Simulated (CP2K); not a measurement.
# Core excitations of trifluorotoluene

Where do the core excitations of trifluorotoluene lie (C K edge), and which settings decide that?

Method: linear-response TDDFT with core-valence separation, all-electron GAPW, in CP2K 2026.2.

Most raw output is cut from this account.

### Step 1. Starting point

Bond lengths: F1–C2 1.362 Å, C2–F3 1.363 Å, C2–F4 1.363 Å, C2–C5 1.508 Å, C5–C6 1.404 Å, C6–C7 1.396 Å, C7–C8 1.394 Å, C8–C9 1.394 Å, C5–C10 1.404 Å, C9–C10 1.396 Å, C6–H11 1.089 Å, C7–H12 1.087 Å, C8–H13 1.087 Å, C9–H14 1.087 Å. Angles: F1–C2–F3 105.9°, F1–C2–F4 105.9°, F1–C2–C5 112.4°, F3–C2–F4 105.7°, F3–C2–C5 113.2°, F4–C2–C5 113.2°, C2–C5–C6 120.6°, C2–C5–C10 120.6°, C6–C5–C10 118.9°, C5–C6–C7 120.5°, C5–C6–H11 120.2°, C7–C6–H11 119.3°, C6–C7–C8 120.0°, C6–C7–H12 120.0°.

### Step 2. Geometry

The start structure is a rough guess, built from the bonding pattern.

Input file run.inp:

```
&GLOBAL
  PROJECT mol
  RUN_TYPE GEO_OPT
  PRINT_LEVEL LOW
  PREFERRED_DIAG_LIBRARY SCALAPACK
&END GLOBAL
&MOTION
  &GEO_OPT
    OPTIMIZER BFGS
    MAX_ITER 60
    MAX_FORCE 6.0E-4
    MAX_DR 6.0E-3
    RMS_DR 3.0E-3
  &END GEO_OPT
&END MOTION
&FORCE_EVAL
  &DFT
    BASIS_SET_FILE_NAME BASIS_MOLOPT_UZH
    POTENTIAL_FILE_NAME POTENTIAL_UZH
    CHARGE 0
    &MGRID
      CUTOFF 320
      REL_CUTOFF 40
    &END MGRID
    &SCF
      EPS_SCF 1.0E-6
      MAX_SCF 60
    &END SCF
    &XC
      &XC_FUNCTIONAL PBE
      &END XC_FUNCTIONAL
    &END XC
  &END DFT
  &SUBSYS
    &CELL
      ABC 13 13 13
      PERIODIC XYZ
    &END CELL
    &TOPOLOGY
      &CENTER_COORDINATES
      &END CENTER_COORDINATES
    &END TOPOLOGY
    &COORD
      F     2.719300    0.361300   -1.181000
      C     2.200700    0.036900    0.035700
      F     2.714600    0.943300    0.914200
      F     2.758600   -1.160300    0.372000
      C     0.692700    0.007300    0.027900
      C     0.003600   -1.172200   -0.295600
      C    -1.391800   -1.192900   -0.323100
      C    -2.112300   -0.035300   -0.034600
      C    -1.440700    1.144900    0.279400
      C    -0.045300    1.168300    0.307600
      H     0.554600   -2.082900   -0.526500
      H    -1.917400   -2.111900   -0.571200
      H    -3.199200   -0.052300   -0.056800
      H    -2.004500    2.047900    0.500900
      H     0.467100    2.097900    0.551100
    &END COORD
    &KIND F
      BASIS_SET TZV2P-MOLOPT-PBE-GTH-q7
      POTENTIAL GTH-PBE-q7
    &END KIND
    &KIND C
      BASIS_SET TZV2P-MOLOPT-PBE-GTH-q4
      POTENTIAL GTH-PBE-q4
    &END KIND
    &KIND H
      BASIS_SET TZV2P-MOLOPT-PBE-GTH-q1
      POTENTIAL GTH-PBE-q1
    &END KIND
  &END SUBSYS
&END FORCE_EVAL
```

Run with:

```console
$ OMP_NUM_THREADS=2 cp2k.psmp -i run.inp -o run.out
```

Run time: 9.5 min. Hardware: 2 threads of Arm Neoverse V1, shared host; peak memory 1.2 GiB; 16 min of CPU time.

The optimisation converged. Bond lengths (Å): F1–C2 1.368, C2–F3 1.372, C2–F4 1.373, C2–C5 1.507, C5–C6 1.400, C5–C10 1.401, C6–C7 1.397, C7–C8 1.398, C8–C9 1.398, C9–C10 1.395, C–H 1.089.

### Step 3. C K edge, PBEh(45%), aug-cc-pVDZ

One atom of each bonding pattern is excited: C2 (bonded to C and 3 F), C5 (bonded to 3 C), C6 (bonded to 2 C and H), counted 2 times, C7 (bonded to 2 C and H), counted 2 times and C8 (bonded to 2 C and H).

Input file run.inp:

```
&GLOBAL
  PROJECT mol
  RUN_TYPE ENERGY
  PRINT_LEVEL LOW
  PREFERRED_DIAG_LIBRARY SCALAPACK
&END GLOBAL
&FORCE_EVAL
  &DFT
    BASIS_SET_FILE_NAME EMSL_BASIS_SETS
    POTENTIAL_FILE_NAME POTENTIAL
    AUTO_BASIS RI_XAS MEDIUM
    CHARGE 0
    &MGRID
      CUTOFF 300
      REL_CUTOFF 50
      NGRIDS 5
    &END MGRID
    &QS
      METHOD GAPW
    &END QS
    &POISSON
      PERIODIC NONE
      PSOLVER WAVELET
    &END POISSON
    &SCF
      SCF_GUESS ATOMIC
      EPS_SCF 1.0E-07
      MAX_SCF 60
    &END SCF
    &XC
      &XC_FUNCTIONAL
        &HYB_GGA_XC_PBEH
          _BETA 0.45
        &END HYB_GGA_XC_PBEH
      &END XC_FUNCTIONAL
      &HF
        FRACTION 0.45
        &MEMORY
          MAX_MEMORY 6000
        &END MEMORY
      &END HF
    &END XC
    &XAS_TDP
      &DONOR_STATES
        DEFINE_EXCITED BY_INDEX
        ATOM_LIST 2 5 6 7 8
        STATE_TYPES 1s 1s 1s 1s 1s
        N_SEARCH 10
        LOCALIZE
      &END DONOR_STATES
      TAMM_DANCOFF T
      N_EXCITED 30
      GRID C 150 200
      &KERNEL
        RI_REGION 3
        &XC_FUNCTIONAL
          &HYB_GGA_XC_PBEH
            _BETA 0.45
          &END HYB_GGA_XC_PBEH
        &END XC_FUNCTIONAL
        &EXACT_EXCHANGE
          FRACTION 0.45
        &END EXACT_EXCHANGE
      &END KERNEL
    &END XAS_TDP
    &LOCALIZE
    &END LOCALIZE
  &END DFT
  &SUBSYS
    &CELL
      ABC 14 14 14
      PERIODIC NONE
    &END CELL
    &TOPOLOGY
      &CENTER_COORDINATES
      &END CENTER_COORDINATES
    &END TOPOLOGY
    &COORD
      F     2.740054    0.355654   -1.148011
      C     2.187737    0.034580    0.061945
      F     2.650041    0.981606    0.940260
      F     2.737922   -1.176663    0.400528
      C     0.681923    0.000064    0.028400
      C     0.009766   -1.181939   -0.302800
      C    -1.386776   -1.193359   -0.342720
      C    -2.109978   -0.031057   -0.058225
      C    -1.433586    1.150222    0.260385
      C    -0.038967    1.169092    0.303864
      H     0.575156   -2.087785   -0.515958
      H    -1.910936   -2.115732   -0.591043
      H    -3.199410   -0.047561   -0.081315
      H    -1.993292    2.057927    0.483801
      H     0.490347    2.084948    0.560891
    &END COORD
    &KIND F
      BASIS_SET aug-cc-pVDZ
      POTENTIAL ALL
    &END KIND
    &KIND C
      BASIS_SET aug-cc-pVDZ
      POTENTIAL ALL
    &END KIND
    &KIND H
      BASIS_SET aug-cc-pVDZ
      POTENTIAL ALL
    &END KIND
  &END SUBSYS
&END FORCE_EVAL
```

Run time: 3.3 min. Hardware: 2 threads; peak memory 4.1 GiB; 6.1 min of CPU time.

275 basis functions. The leading line of an atom is its first one with 35 % of the strongest within 2.5 eV of its lowest line over the strength cut. The first lines with a strength over 0.0015, states within 0.01 eV together:

```csv
atom,energy (eV),states,"strength, one atom"
C2 (bonded to C and 3 F),288.93,1,0.0470
,290.00,1,0.0876
,290.98,1,0.0026
,291.64,1,0.0220
,291.91,1,0.0400
,292.27,1,0.0219
,292.88,1,0.0192
C5 (bonded to 3 C),281.67,1,0.0467
,286.58,1,0.0079
,286.79,1,0.0020
,286.83,1,0.0024
,287.73,1,0.0016
,287.98,1,0.0037
,288.28,1,0.0084
"C6 (bonded to 2 C and H), 2 alike",281.30,1,0.0536
,284.89,1,0.0103
,285.79,1,0.0039
,286.35,1,0.0024
,286.43,1,0.0030
,287.32,1,0.0039
,287.53,1,0.0050
"C7 (bonded to 2 C and H), 2 alike",281.42,1,0.0522
,284.50,1,0.0116
,285.63,1,0.0018
,286.22,1,0.0039
,286.25,1,0.0018
,287.28,1,0.0040
,287.32,1,0.0070
C8 (bonded to 2 C and H),281.21,1,0.0527
,284.52,1,0.0117
,285.79,1,0.0033
,286.27,1,0.0038
,287.25,1,0.0081
,287.31,1,0.0043
,288.68,1,0.0032
```

On this uncorrected scale the thresholds (GW2X ionisation energy less its shift, from the run below) lie at C2 293.2, C5 287.1, C6 286.8, C7 286.7 and C8 286.7 eV; lines above them are discretised continuum.

Broadened with Gaussians of full width 0.5 eV, alike atoms added (oscillator strength per eV; rows of zeros left out):

```csv
E (eV),sum,C2,C5,C6
280.50,0.001,0.000,0.000,0.000
280.75,0.018,0.000,0.000,0.007
281.00,0.164,0.000,0.001,0.074
281.25,0.449,0.000,0.012,0.195
281.50,0.413,0.000,0.063,0.130
281.75,0.165,0.000,0.082,0.022
282.00,0.033,0.000,0.027,0.001
282.25,0.002,0.000,0.002,0.000
283.00,0.001,0.000,0.000,0.001
283.25,0.002,0.000,0.000,0.002
283.50,0.001,0.000,0.000,0.001
284.00,0.004,0.000,0.000,0.000
284.25,0.031,0.000,0.000,0.000
284.50,0.073,0.000,0.000,0.008
284.75,0.066,0.000,0.000,0.032
285.00,0.038,0.000,0.000,0.034
285.25,0.012,0.000,0.000,0.010
285.50,0.017,0.000,0.001,0.006
285.75,0.035,0.000,0.002,0.015
286.00,0.039,0.000,0.001,0.013
286.25,0.057,0.000,0.007,0.018
286.50,0.056,0.000,0.019,0.020
286.75,0.036,0.000,0.020,0.008
287.00,0.044,0.000,0.009,0.008
287.25,0.095,0.000,0.003,0.023
287.50,0.100,0.000,0.005,0.038
287.75,0.074,0.000,0.010,0.043
288.00,0.067,0.000,0.017,0.036
288.25,0.085,0.001,0.025,0.034
288.50,0.106,0.012,0.028,0.029
288.75,0.153,0.062,0.030,0.019
289.00,0.168,0.083,0.030,0.023
289.25,0.126,0.029,0.028,0.032
289.50,0.098,0.013,0.017,0.020
289.75,0.165,0.082,0.009,0.016
```

### Step 4. GW2X correction, C K edge

Changed: GW2X switched on. The orbitals of the earlier run with this functional and basis are copied in, so most of the SCF is skipped.

run.inp, as its differences from that of step 3:

```diff
@@ -25,3 +25,3 @@
     &SCF
-      SCF_GUESS ATOMIC
+      SCF_GUESS RESTART
       EPS_SCF 1.0E-07
@@ -64,2 +64,4 @@
       &END KERNEL
+      &GW2X
+      &END GW2X
     &END XAS_TDP
```

It took 90 s on 2 threads; peak memory 4.5 GiB; 2.8 min of CPU time.

The closing ENERGY line (-566.359 Ha) differs from the SCF total energy (-568.794 Ha); it is printed after the GW2X step and isn't used here.

Against PBEh(45%) in aug-cc-pVDZ, the leading lines move by +6.79 eV (C2, to 295.72), +5.57 eV (C5, to 287.24), +5.81 eV (C6, to 287.11), +5.81 eV (C7, to 287.23) and +5.81 eV (C8, to 287.02).

```csv
atom,GW2X shift (eV),core ionisation energy (eV),leading line (eV),term value (eV)
C2,6.79,299.97,295.72,4.25
C5,5.57,292.69,287.24,5.45
C6,5.81,292.62,287.11,5.51
C7,5.81,292.48,287.23,5.25
C8,5.81,292.53,287.02,5.51
```

### Step 5. Another functional, C K edge

Changed: functional from PBEh(45%) to PBE0.

run.inp, as its differences from that of step 3:

```diff
@@ -32,3 +32,2 @@
         &HYB_GGA_XC_PBEH
-          _BETA 0.45
         &END HYB_GGA_XC_PBEH
@@ -36,3 +35,3 @@
       &HF
-        FRACTION 0.45
+        FRACTION 0.25
         &MEMORY
@@ -57,3 +56,2 @@
           &HYB_GGA_XC_PBEH
-            _BETA 0.45
           &END HYB_GGA_XC_PBEH
@@ -61,3 +59,3 @@
         &EXACT_EXCHANGE
-          FRACTION 0.45
+          FRACTION 0.25
         &END EXACT_EXCHANGE
```

Run time: 3.3 min. Hardware: 2 threads; peak memory 4.1 GiB; 6.1 min of CPU time.

Against PBEh(45%) in aug-cc-pVDZ, the leading lines move by -5.71 eV (C5, to 275.96), -5.59 eV (C6, to 275.71), -5.64 eV (C7, to 275.78) and -5.62 eV (C8, to 275.59); the strength of C5's goes from 0.0467 to 0.0353. For C2 the rule picks another line of the list in the two runs, so no shift is given. The next line of C5 over the strength cut lies 3.87 eV higher, against 4.91.

### Step 6. Another basis, C K edge

Changed: basis from aug-cc-pVDZ to aug-pc-1.

run.inp, as its differences from that of step 3:

```diff
@@ -95,3 +95,3 @@
     &KIND F
-      BASIS_SET aug-cc-pVDZ
+      BASIS_SET aug-pc-1
       POTENTIAL ALL
@@ -99,3 +99,3 @@
     &KIND C
-      BASIS_SET aug-cc-pVDZ
+      BASIS_SET aug-pc-1
       POTENTIAL ALL
@@ -103,3 +103,3 @@
     &KIND H
-      BASIS_SET aug-cc-pVDZ
+      BASIS_SET aug-pc-1
       POTENTIAL ALL
```

The job ended after 3.3 min (2 threads; peak memory 4.2 GiB).

Against PBEh(45%) in aug-cc-pVDZ, the leading lines move by -0.15 eV (C2, to 288.78), -0.23 eV (C5, to 281.44), -0.20 eV (C6, to 281.10), -0.25 eV (C7, to 281.17) and -0.24 eV (C8, to 280.97); the strength of C2's goes from 0.0470 to 0.0493.

```csv
atom,energy (eV),states,"strength, one atom"
C2 (bonded to C and 3 F),288.78,1,0.0493
,289.83,1,0.0915
,290.86,1,0.0021
,291.46,1,0.0218
C5 (bonded to 3 C),281.44,1,0.0489
,286.29,1,0.0073
,286.40,1,0.0019
,286.48,1,0.0017
"C6 (bonded to 2 C and H), 2 alike",281.10,1,0.0559
,284.64,1,0.0103
,285.52,1,0.0039
,286.00,1,0.0022
"C7 (bonded to 2 C and H), 2 alike",281.17,1,0.0547
,284.25,1,0.0117
,285.34,1,0.0017
,285.77,1,0.0031
C8 (bonded to 2 C and H),280.97,1,0.0550
,284.26,1,0.0118
,285.50,1,0.0033
,285.81,1,0.0031
```

### Step 7. The C K edge level by level

```csv
level,exact exchange (%),C2 (eV),C5 (eV),C6 (eV),C7 (eV),C8 (eV)
PBE0,25,284.87*,275.96,275.71,275.78,275.59
PBEh(45%),45,288.93,281.67,281.30,281.42,281.21
PBEh(45%) + GW2X,45,295.72,287.24,287.11,287.23,287.02
```

Leading lines; a star marks one with a weaker line over the strength cut below it.

### Step 8. What came out

```json
{
  "C 1s ionisation energy, PBEh(45%) + GW2X": "C2 299.97, C5 292.69, C6 292.62, C7 292.48 and C8 292.53 eV",
  "C K edge, leading lines, PBEh(45%) + GW2X": "C2 295.72 eV, C5 287.24 eV, C6 287.11 eV, C7 287.23 eV and C8 287.02 eV"
}
```

In words: At PBEh(45%) + GW2X the leading lines run from C8 (bonded to 2 C and H) to C2 (bonded to C and 3 F) over 8.70 eV. Lines are vertical, at one geometry, with no vibrational structure. GW2X ionisation energies and lines can be off by 1 to 2 eV either way, and a good line position may hide errors that cancel. These values hold no scalar relativity, about 0.1 eV for C 1s. Rydberg lines, and the discretised continuum above threshold, depend on the basis and the box.

[Logs are printed without paths, hosts, clocks, repeated set-up lines and the standing remarks that a program may print on its own settings, such as how far it seeks lower states.]

[Hosts, paths, dates, database ids (printed as entryN), source tags and the programs' standing remarks are cut or masked in the printed files.]
